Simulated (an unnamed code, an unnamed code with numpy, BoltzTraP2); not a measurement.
# CdSiN2 (invented, alpha-NaFeO2 type): band edges, effective masses and transport, part 3 of 4

Wanted: the gap, valleys, effective masses and constant-relaxation-time transport of CdSiN2 (invented, alpha-NaFeO2 type).

unnamed code; DFT PBE, scalar-relativistic, plane waves, PAW.

So far. Step 2 (A first look on a coarse mesh): The cell starts compressed (25.4 GPa), and the mesh shows a gap of 0.59 eV. Step 6 (Bands over the whole zone): The path shows an indirect gap of 0.99 eV (valence top between Γ and S0, conduction bottom at Γ). The least direct gap is 1.69 eV. The relaxed cell has a = 2.922, c = 16.624 Å (conventional setting).

## 9. Curvature at the band edges

The curvature is taken from levels at small steps around each extremum, in 13 directions and at two step lengths.

Input file input.yaml:

```yaml
crystal:
  lattice:
    - [1.4607639066, 0.8433724347, 5.5414494718]
    - [-1.4607639066, 0.8433724347, 5.5414494718]
    - [0.0, -1.6867448694, 5.5414494718]
  atoms:
    - { symbol: Cd, position: [1.0, 0.0, 0.0] }
    - { symbol: Si, position: [0.5, 0.5, 0.5] }
    - { symbol: "N", position: [0.2255594622, 0.2255594622, 0.2255594622] }
    - { symbol: "N", position: [0.7744405378, 0.7744405378, 0.7744405378] }
kpoints:
  mp_grid: { grid: [12, 12, 12] }
hamiltonian:
  xc: pbe
scf:
  occupations: { method: gaussian, width: 0.01 }
  n_extra_bands: 10
output:
  eigenvalues: true
  eigenstates:
    kpoints:
      - [0.0, 0.0, 0.0]
      - [0.001859902, -0.001859902, 0.0]
      - [0.001073815, 0.001073815, -0.00214763]
      - [0.007055593, 0.007055593, 0.007055593]
      - [0.002074452, -0.000555848, -0.001518604]
      - [0.000555848, -0.002074452, 0.001518604]
      - [0.006304207, 0.003673908, 0.004989057]
      - [-0.003673908, -0.006304207, -0.004989057]
      [... 204 more points cut here ...]
checkpoint:
  read: start.run
  write: ck
  compress: false
  write_wavefunctions: false
  write_every: 100000
```

The run is started by

```sh
$ dft run input.yaml --threads 2 --pin off --max-ram 5120MiB --backend cpu --events-out ev --progress --plain --runs-dir out
```

Numbers of over 12 decimals in the logs are rounded to 6 here.

Output:

```text
[...]
Crystal: 4 atoms, lattice volume = 40.961 Å³
Basis set: ecut = 420 eV, 793 PW (Γ), FFT grids on a1−a3, a2−a3, a3
Bands: 27, of which v1, the nominal top of the filled ones, is band 17 counted from 1 (16 counted from 0)
Symmetry: 12 space group operations
[...]
k-points: 189 of 1728
[...]
SCF iter   6: F=-9658.554668 eV  HF=-9658.554668 eV  |F-HF|=1.82e-12  |Δ(HF+E_count)|=    0.00e0  Δρ=1.84e-9  dr2=8.82e-16  ethr=1.00e-12  ⟨swp⟩=1.0  Hψ=10962  notcnv=0
SCF 1 converged in 6 iterations: F = -9658.554668 eV  dr2 = 8.82e-16
[...]
SCF converged after 6 iterations
Free energy (F): -9658.554668 eV
[...]
Internal energy: -9658.554668 eV  (E = F + TS)
E sigma→0 (E₀):  -9658.554668 eV
Fermi energy:    14.806393 eV
[...]
--- Band table (eV; the first three rows and the last of 189) ---
  k-point 0: bands = [... 13 lower, 13.0719, 13.0719, 13.6224, 13.6224, 15.3130, 19.7778, 21.0303, 23.5600, ... 6 higher]
  k-point 1: bands = [... 13 lower, 12.7897, 12.9134, 13.5894, 13.7250, 15.7441, 20.1845, 21.0037, 23.7962, ... 6 higher]
  k-point 2: bands = [... 13 lower, 11.8201, 12.2904, 13.7466, 13.7640, 16.2840, 20.6102, 21.2465, 24.3975, ... 6 higher]
  k-point 188: bands = [... 13 lower, 12.8799, 12.8799, 13.7936, 13.7936, 17.9682, 19.1222, 20.4706, 23.9765, ... 6 higher]
```

Elapsed: 8.1 s, on 2 threads of Arm Neoverse V2, shared host; peak memory 0.42 GiB.

This step gave:

- gap: 0.9751 eV
- least direct gap at the extrema: 1.691 eV

Principal masses from central differences at 0.008 and 0.03 1/Å; none where several bands meet, where no mass tensor could be fitted or where the gap at the point is too small for a parabola. Band extrema:

```
      band                point       k1      k2       k3  valleys in the zone  degeneracy  E - E_VBM (eV)  direct gap there (eV)  m1 (m_e)  m2 (m_e)  m3 (m_e)  DOS mass of one valley (m_e)  conductivity mass (m_e)  non-parabolicity (1/eV)
conduction                    Γ        0       0        0                    1           1          0.9751                  1.691     0.126     0.265     0.265                         0.207                    0.194                        -
conduction    (-0.01,0.38,0.38)  -0.0116   0.381    0.381                    6           1           1.739                   2.34     0.344     0.402     0.702                          0.46                     0.44                        -
   valence           Γ-S_0 0.58  1.00e-4  0.1996  -0.1994                    6           1               0                  2.899     0.326      1.01      1.49                         0.789                    0.635                        -
   valence  (-0.61,-0.44,-0.44)   0.3934  -0.445   -0.445                    6           1         -0.3948                  3.588     0.337      1.76       4.5                          1.39                    0.798                        -
```

Cartesian directions of the cell. Directional masses, by row:

```csv
band,point,branch from the edge,offset from the edge (eV),m along 100 (m_e),m along 010 (m_e),m along 001 (m_e),m along 110 (m_e),m along 101 (m_e),m along 011 (m_e),m along 111 (m_e)
conduction,Γ,1,0,0.265,0.265,0.126,0.265,0.171,0.171,0.194
conduction,"(-0.01,0.38,0.38)",1,0,0.513,0.431,0.388,0.552,0.358,0.363,0.38
valence,Γ-S_0 0.58,1,0,0.862,0.956,0.397,0.833,1.03,0.781,1.38
valence,"(-0.61,-0.44,-0.44)",1,0,0.942,0.428,2.76,1.67,1.77,0.793,2.73
```

The refined gap is 0.975 eV, 38 meV under the value on the ground-state mesh, which misses an extremum.

## 10. Boltzmann transport at constant relaxation time

The bands are interpolated by star functions and summed on a fine mesh. With rigid bands and one relaxation time τ, the Seebeck coefficient is free of τ and the conductivities scale with it.

This step: DFT PBE, scalar-relativistic, plane waves, PAW (unnamed code with numpy post-processing).

This step gave:

| Quantity | Value |
| --- | --- |
| hole density-of-states mass at 300 K | 2.67 m_e, all valleys |
| electron density-of-states mass at 300 K | 0.209 m_e, all valleys; rough where light |
| gap used | 0.9751 eV |

Rigid bands, constant relaxation time; rows that the mesh does not resolve are left out; y agrees with x. Transport, by row, the first 40 of 48 rows:

| T (K) | doping (cm^-3, + holes) | mu - E_VBM (eV) | S x (uV/K) | S z (uV/K) | sigma/tau x (1/(Ω m s)) | sigma/tau z (1/(Ω m s)) | kappa_e/tau x (W/(m K s)) | kappa_e/tau z (W/(m K s)) | S² sigma/tau x (W/(m K² s)) | S² sigma/tau z (W/(m K² s)) | R_H, B along z (cm³/C) | Lorenz number (1e-8 V²/K²) | conductivity mass (m_e) | minority/majority carriers | mean S with tau ~ 1/DOS (uV/K) |
| --- | --- | --- | --- | --- | --- | --- | --- | --- | --- | --- | --- | --- | --- | --- | --- |
| 300 | -1.00e21 | 1.797 | -46.9 | -29.6 | 3.00e19 | 1.11e20 | 2.40e14 | 8.42e14 | 6.61e10 | 9.67e10 | -0.0069 | 2.58 | 0.495 | 7.00e-32 | 32.5 |
| 300 | -3.00e20 | 1.506 | -16.6 | -24 | 1.31e19 | 4.45e19 | 9.48e13 | 3.25e14 | 3.61e9 | 2.57e10 | -0.0212 | 2.42 | 0.358 | 1.80e-26 | -0.9 |
| 300 | -1.00e20 | 1.276 | -32.9 | -39.2 | 6.30e18 | 1.73e19 | 4.48e13 | 1.25e14 | 6.84e9 | 2.66e10 | -0.0632 | 2.39 | 0.282 | 4.00e-22 | -11.5 |
| 300 | -3.00e19 | 1.123 | -66.8 | -73.4 | 2.38e18 | 5.78e18 | 1.60e13 | 3.96e13 | 1.06e10 | 3.12e10 | -0.21 | 2.26 | 0.241 | 4.90e-19 | -36.8 |
| 300 | -1.00e19 | 1.044 | -120.5 | -128 | 8.95e17 | 2.03e18 | 5.51e12 | 1.29e13 | 1.30e10 | 3.32e10 | -0.629 | 2.09 | 0.221 | 3.10e-17 | -82.3 |
| 300 | -3.00e18 | 0.9913 | -203.5 | -211.2 | 2.86e17 | 6.23e17 | 1.63e12 | 3.73e12 | 1.18e10 | 2.78e10 | -2.1 | 1.95 | 0.212 | 8.10e-16 | -158.5 |
| 300 | -1.00e18 | 0.956 | -291.3 | -298.9 | 9.72e16 | 2.09e17 | 5.35e11 | 1.22e12 | 8.24e9 | 1.87e10 | -6.29 | 1.89 | 0.209 | 9.50e-15 | -242.9 |
| 300 | -1.00e17 | 0.8933 | -486.4 | -493.9 | 9.81e15 | 2.10e16 | 5.31e10 | 1.21e11 | 2.32e9 | 5.12e9 | -62.9 | 1.86 | 0.208 | 1.10e-12 | -436.1 |
| 300 | 1.00e17 | 0.1809 | 815.6 | 815.8 | 3.10e15 | 7.17e15 | 1.76e10 | 4.08e10 | 2.06e9 | 4.77e9 | 61.6 | 1.9 | 0.632 | 1.10e-12 | 765 |
| 300 | 1.00e18 | 0.1213 | 617.2 | 617.4 | 3.10e16 | 7.17e16 | 1.76e11 | 4.08e11 | 1.18e10 | 2.73e10 | 6.16 | 1.9 | 0.632 | 1.10e-14 | 566.7 |
| 300 | 3.00e18 | 0.0927 | 522.7 | 522.9 | 9.30e16 | 2.15e17 | 5.29e11 | 1.23e12 | 2.54e10 | 5.88e10 | 2.05 | 1.9 | 0.632 | 1.20e-15 | 472.3 |
| 300 | 1.00e19 | 0.061 | 419.6 | 419.8 | 3.10e17 | 7.16e17 | 1.77e12 | 4.10e12 | 5.46e10 | 1.26e11 | 0.616 | 1.9 | 0.633 | 1.10e-16 | 369.5 |
| 300 | 3.00e19 | 0.0309 | 326.6 | 326.8 | 9.28e17 | 2.14e18 | 5.33e12 | 1.24e13 | 9.90e10 | 2.29e11 | 0.205 | 1.92 | 0.634 | 1.10e-17 | 277.5 |
| 300 | 1.00e20 | -0.006 | 228.5 | 228.6 | 3.08e18 | 7.12e18 | 1.81e13 | 4.21e13 | 1.61e11 | 3.72e11 | 0.0616 | 1.96 | 0.637 | 7.90e-19 | 182.5 |
| 300 | 3.00e20 | -0.0502 | 147.8 | 148.1 | 9.15e18 | 2.12e19 | 5.65e13 | 1.32e14 | 2.00e11 | 4.64e11 | 0.0205 | 2.07 | 0.643 | 4.80e-20 | 108.4 |
| 300 | 1.00e21 | -0.1295 | 79.5 | 80.7 | 2.98e19 | 6.92e19 | 2.00e14 | 4.71e14 | 1.88e11 | 4.51e11 | 0.00621 | 2.26 | 0.656 | 6.60e-22 | 51.2 |
| 600 | -1.00e21 | 1.775 | -79.4 | -55.5 | 3.05e19 | 1.08e20 | 5.49e14 | 1.75e15 | 1.93e11 | 3.33e11 | -0.00683 | 2.81 | 0.5 | 3.90e-16 | 46 |
| 600 | -3.00e20 | 1.495 | -36.7 | -49.5 | 1.28e19 | 4.39e19 | 1.93e14 | 6.54e14 | 1.73e10 | 1.08e11 | -0.0216 | 2.49 | 0.364 | 2.90e-13 | -1.9 |
| 600 | -1.00e20 | 1.265 | -65.3 | -77.3 | 6.08e18 | 1.70e19 | 8.04e13 | 2.37e14 | 2.59e10 | 1.02e11 | -0.0642 | 2.27 | 0.29 | 7.50e-11 | -28 |
| 600 | -3.00e19 | 1.105 | -123.5 | -135 | 2.23e18 | 5.60e18 | 2.70e13 | 7.20e13 | 3.41e10 | 1.02e11 | -0.213 | 2.08 | 0.252 | 5.60e-9 | -78.5 |
| 600 | -1.00e19 | 1.011 | -197.7 | -209.4 | 8.13e17 | 1.94e18 | 9.16e12 | 2.36e13 | 3.18e10 | 8.51e10 | -0.639 | 1.96 | 0.237 | 1.00e-7 | -147.9 |
| 600 | -3.00e18 | 0.9344 | -292.7 | -304.5 | 2.53e17 | 5.91e17 | 2.75e12 | 7.00e12 | 2.17e10 | 5.48e10 | -2.13 | 1.9 | 0.231 | 1.50e-6 | -240.4 |
| 600 | -1.00e18 | 0.8732 | -384.7 | -396.5 | 8.54e16 | 1.98e17 | 9.17e11 | 2.33e12 | 1.26e10 | 3.11e10 | -6.39 | 1.88 | 0.229 | 1.50e-5 | -331.5 |
| 600 | -1.00e17 | 0.7523 | -580.7 | -592.5 | 8.61e15 | 1.99e16 | 1.03e11 | 2.60e11 | 2.90e9 | 6.98e9 | -63.7 | 2.09 | 0.228 | 0.0015 | -528.1 |
| 600 | 1.00e17 | 0.4168 | 902.3 | 904.2 | 3.02e15 | 7.04e15 | 6.81e10 | 1.61e11 | 2.46e9 | 5.75e9 | 60.5 | 3.78 | 0.647 | 0.0015 | 560.1 |
| 600 | 1.00e18 | 0.2977 | 712.8 | 714.7 | 3.01e16 | 7.00e16 | 3.52e11 | 8.36e11 | 1.53e10 | 3.57e10 | 6.19 | 1.97 | 0.65 | 1.50e-5 | 655.5 |
| 600 | 3.00e18 | 0.2408 | 618.3 | 620.2 | 9.02e16 | 2.10e17 | 1.05e12 | 2.49e12 | 3.45e10 | 8.07e10 | 2.06 | 1.96 | 0.65 | 1.70e-6 | 564 |
| 600 | 1.00e19 | 0.1782 | 514.8 | 516.7 | 3.01e17 | 7.00e17 | 3.49e12 | 8.29e12 | 7.97e10 | 1.87e11 | 0.619 | 1.96 | 0.65 | 1.50e-7 | 461 |
| 600 | 3.00e19 | 0.1202 | 420.7 | 422.6 | 9.01e17 | 2.10e18 | 1.05e13 | 2.49e13 | 1.60e11 | 3.75e11 | 0.206 | 1.96 | 0.65 | 1.60e-8 | 367.2 |
| 600 | 1.00e20 | 0.0541 | 319 | 321 | 3.00e18 | 6.98e18 | 3.52e13 | 8.36e13 | 3.05e11 | 7.19e11 | 0.0619 | 1.98 | 0.652 | 1.40e-9 | 266.5 |
| 600 | 3.00e20 | -0.0135 | 229.9 | 232.2 | 8.94e18 | 2.08e19 | 1.08e14 | 2.56e14 | 4.72e11 | 1.12e12 | 0.0207 | 2.03 | 0.655 | 1.20e-10 | 179.6 |
| 600 | 1.00e21 | -0.1111 | 143.3 | 146.2 | 2.92e19 | 6.87e19 | 3.76e14 | 8.92e14 | 6.00e11 | 1.47e12 | 0.00621 | 2.15 | 0.665 | 5.60e-12 | 97.3 |
| 900 | -1.00e21 | 1.741 | -106.2 | -80.4 | 3.08e19 | 1.04e20 | 8.70e14 | 2.61e15 | 3.48e11 | 6.73e11 | -0.00678 | 2.91 | 0.51 | 1.10e-10 | 42.6 |
| 900 | -3.00e20 | 1.472 | -68.5 | -79.6 | 1.26e19 | 4.26e19 | 3.29e14 | 1.01e15 | 5.89e10 | 2.70e11 | -0.0222 | 2.74 | 0.375 | 1.20e-8 | -4.8 |
| 900 | -1.00e20 | 1.244 | -98.2 | -114.6 | 5.74e18 | 1.65e19 | 1.14e14 | 3.47e14 | 5.53e10 | 2.17e11 | -0.0658 | 2.28 | 0.302 | 6.60e-7 | -46.9 |
| 900 | -3.00e19 | 1.072 | -168.7 | -184.8 | 2.06e18 | 5.38e18 | 3.59e13 | 1.04e14 | 5.85e10 | 1.84e11 | -0.218 | 2.06 | 0.267 | 2.00e-5 | -114.7 |
| 900 | -1.00e19 | 0.9588 | -250.5 | -266.5 | 7.33e17 | 1.85e18 | 1.23e13 | 3.47e13 | 4.60e10 | 1.31e11 | -0.653 | 1.99 | 0.255 | 2.60e-4 | -194.6 |
| 900 | -3.00e18 | 0.855 | -347.2 | -363.2 | 2.27e17 | 5.63e17 | 4.27e12 | 1.17e13 | 2.74e10 | 7.43e10 | -2.16 | 2.22 | 0.25 | 0.0033 | -292 |
| 900 | -1.00e18 | 0.7688 | -423.2 | -439.8 | 7.91e16 | 1.95e17 | 3.07e12 | 7.88e12 | 1.42e10 | 3.78e10 | -6.17 | 4.41 | 0.246 | 0.029 | -382.2 |
| 900 | -1.00e17 | 0.653 | -294.6 | -318.7 | 2.18e16 | 5.34e16 | 7.00e12 | 1.70e13 | 1.90e9 | 5.42e9 | -17.2 | 35.5 | - | 0.57 | -501.9 |

Mean of the diagonal. Table of Seebeck coefficient by p-type doping:

```csv
p-type doping (cm^-3),300 K (μV/K),600 K (μV/K),900 K (μV/K)
1.0e17,816,903,-20.4
1.0e18,617,714,660
3.0e18,523,619,666
1.0e19,420,515,576
3.0e19,327,421,482
1.0e20,228,320,380
3.0e20,148,231,289
1.0e21,79.9,144,197
```

The density of states has structure finer than the step of the table below, so its rows give means over 0.2 eV, whole bins alone (the curve runs from -1.5 to 2.46 eV). Peaks (eV: height): -0.60: 3.32.

Density of states against energy, zero at the valence-band maximum; means over each step:

| energy (eV) | density of states (states/eV/cell) |
| --- | --- |
| -1.4 | 1.90 |
| -1.2 | 2.11 |
| -1.0 | 2.24 |
| -0.8 | 2.53 |
| -0.6 | 2.93 |
| -0.4 | 1.53 |
| -0.2 | 0.616 |
| 0.0 | 0.129 |
| 0.2 | 0 |
| 0.4 | 0 |
| 0.6 | 0 |
| 0.8 | 0 |
| 1.0 | 0.00430 |
| 1.2 | 0.0188 |
| 1.4 | 0.0362 |
| 1.6 | 0.0634 |
| 1.8 | 0.244 |
| 2.0 | 0.656 |
| 2.2 | 0.997 |

The hot, lightly doped rows show conduction by both carriers. Its onset is set by the gap, which a semilocal level does not get right.

Settings: bands on 18×18×18 points, 3237 star functions (5 a point), sums on 120×120×120; no shift of the gap.

The thermal density-of-states mass of electrons, 0.21 mₑ, agrees with 0.21 mₑ from the curvature and the valley count.

## 11. BoltzTraP2

A public code on the same bands checks the own sums.

This step: DFT PBE, scalar-relativistic, plane waves, PAW; rigid bands, constant relaxation time (BoltzTraP2 26.3.1).

The run is started by

```sh
$ btp2 -vv -n 2 interpolate -m 3 -e -0.1 -E 0.1 boltztrap.boltztrap
$ btp2 -vv -n 2 integrate interpolation.bt2 200:900:200
```

Output:

```text
[... loader messages cut ...]
INFO    │ successfully loaded a VASP calculation
INFO    │ Fermi energy: 0.544464
INFO    │ Number of independent second-order linear response tensors: 2
INFO    │ Nvalence (before BANDANA) = 34.0
INFO    │ BANDANA output
INFO    │ 12 0.278667 0.477489 True
INFO    │ 13 0.327623 0.480385 True
INFO    │ 14 0.378848 0.487780 True
INFO    │ 15 0.416611 0.506906 True
INFO    │ 16 0.461435 0.526179 True
INFO    │ 17 0.562743 0.695772 True
INFO    │ 18 0.625446 0.773838 True
INFO    │ Nvalence (after BANDANA chops off low and high lying bands) = 10.0
INFO    │ there are 580 irreducible k points in the input
INFO    │ 1740 irreducible k points have been requested
INFO    │ 12 unique rotations
INFO    │ 20880 total k points in the sphere
INFO    │ 1854 irreducible k points have been generated
INFO    │ the interpolation took 0.687 s
INFO    │ about to save the results to <dir>
INFO    │ saving the results took 0.0664 s
INFO    │ successfully loaded a BT2 calculation
INFO    │ Fermi energy: 0.544464
INFO    │ sucessfully loaded interpolation.bt2
INFO    │ rebuilding the bands took 0.586 s
INFO    │ computing the DOS took 0.364 s
INFO    │ smoothing the DOS took 0.000973 s
INFO    │ Temperatures: [200. 400. 600. 800.]
INFO    │ Fermi level from DFT: 0.544464
INFO    │ Refined Fermi level: 0.544772
INFO    │ Intrinsic chemical potential for each T: [0.54477155 0.54477155 0.54477155 0.54477155]
INFO    │ Chemical potentials: [0.30254925 0.30286588 0.30318252 ... 0.75089797 0.7512146  0.75153123]
INFO    │ computing the FD moments took 0.763 s
INFO    │ trace output file: interpolation.trace
INFO    │ conductivity/seebeck output file: interpolation.condtens
INFO    │ Hall coefficient output file: interpolation.halltens
INFO    │ JSON output file: interpolation.btj
```

It took 6.2 s on 2 threads; peak memory 0.51 GiB.

(Continued in part 4 of 4.)

[Launcher and loader lines and one remark on files are left out of these logs.]

[Logs are printed without paths, hosts, clocks, repeated set-up lines and the standing remarks that a program may print on its own settings, such as how far it seeks lower states.]

[Hosts, paths, dates, database ids (printed as entryN), source tags and the programs' standing remarks are cut or masked in the printed files.]
